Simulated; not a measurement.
## TiCdSe3 (model cell, started as cubic perovskite with Ti in the octahedra), mode at Γ of 125.8i cm⁻¹, pattern of space group no. 160: energy from the parent against largest atomic shift, fitted and tested on a withheld row

System: TiCdSe3 (model cell, started as cubic perovskite with Ti in the octahedra), mode at Γ of 125.8i cm⁻¹, pattern of space group no. 160, 1 Cd, 1 Ti and 3 Se in the cell. Cell as run: a = 4.977, b = 4.977, c = 4.977 Å, angles 90.0, 90.0, 90.0°, 5 atoms. From the study “TiCdSe3 (model cell, started as cubic perovskite with Ti in the octahedra): a soft mode frozen in”.

Method: DFT PBE, scalar-relativistic, plane waves, PAW. Settings shared by all rows: cutoff 420 eV, Methfessel-Paxton occupations, smearing width 0.2 eV. Each path keeps the symmetry of its pattern, so a lower phase may lie along a pattern not tried. The starting cell was built on a prototype and not taken from a measurement, so the phase need not exist.

Results; the value marked ? is withheld:

| largest atomic shift (Å) | energy from the parent (meV/atom) |
| --- | --- |
| 0 | 0.00 |
| 0.04 | -0.71 |
| 0.08 | -2.72 |
| 0.14 | ? |
| 0.22 | -11.93 |
| 0.32 | -12.57 |
| 0.45 | 5.74 |

**Question.** Fit the rows given and predict the energy from the parent at largest atomic shift = 0.14 Å.

**Law.** Measured from the parent, where it is zero, the energy is expanded in even powers of the amplitude, as for a mode whose two signs are alike. In symbols, E = c2 u² + c4 u⁴ + c6 u⁶, with energy from the parent in meV/atom.

**Fit.** Least squares on 5 rows gives c2 = -389.097, c4 = 3160.12 and c6 = -5425.94.

| largest atomic shift (Å) | computed | fit | computed − fit |
| --- | --- | --- | --- |
| 0.04 | -0.71 | -0.614 | -0.096 |
| 0.08 | -2.72 | -2.362 | -0.358 |
| 0.22 | -11.93 | -12.045 | 0.115 |
| 0.32 | -12.57 | -12.533 | -0.037 |
| 0.45 | 5.74 | 5.737 | 0.003 |

The quadratic term is negative, so the parent is unstable along this mode; the fit's minimum lies at u = 0.277 Å, 13.7 meV/atom down.

**Prediction.** At largest atomic shift = 0.14 Å the law predicts -6.453 meV/atom. The computed value is -6.82 meV/atom, 0.367 below the prediction (5.7 % of it). The row lies between fitted rows, so this is an interpolation. The miss is 2.1 times the rms residual of the fit, 0.174.

Measured cost of this study's runs, whether or not they are used above (PBE, TiCdSe3, 5 atoms, cutoff 420 eV), all on 8 threads of Arm Neoverse V2, shared host:

| run | k-mesh | q-mesh | runs | wall time |
| --- | --- | --- | --- | --- |
| SCF | 4×4×4 | – | 1 | 1.2 s |
| cell relaxation | 8×8×8 | – | 3 | 4.9 s to 2.7 min each |
| DFPT phonons | 8×8×8 | – | 1 | 45 s |
| DFPT phonons | 8×8×8 | 2×2×2 | 1 | 3.5 min |
| SCF | 8×8×8 | – | 14 | 1.4 to 4.7 s each |
| cell relaxation | 8×8×6 | – | 1 | 27 s |
| DFPT phonons | 8×8×6 | – | 1 | 96 s |

[Hosts, paths, dates, database ids (printed as entryN), source tags and the programs' standing remarks are cut or masked in the printed files.]
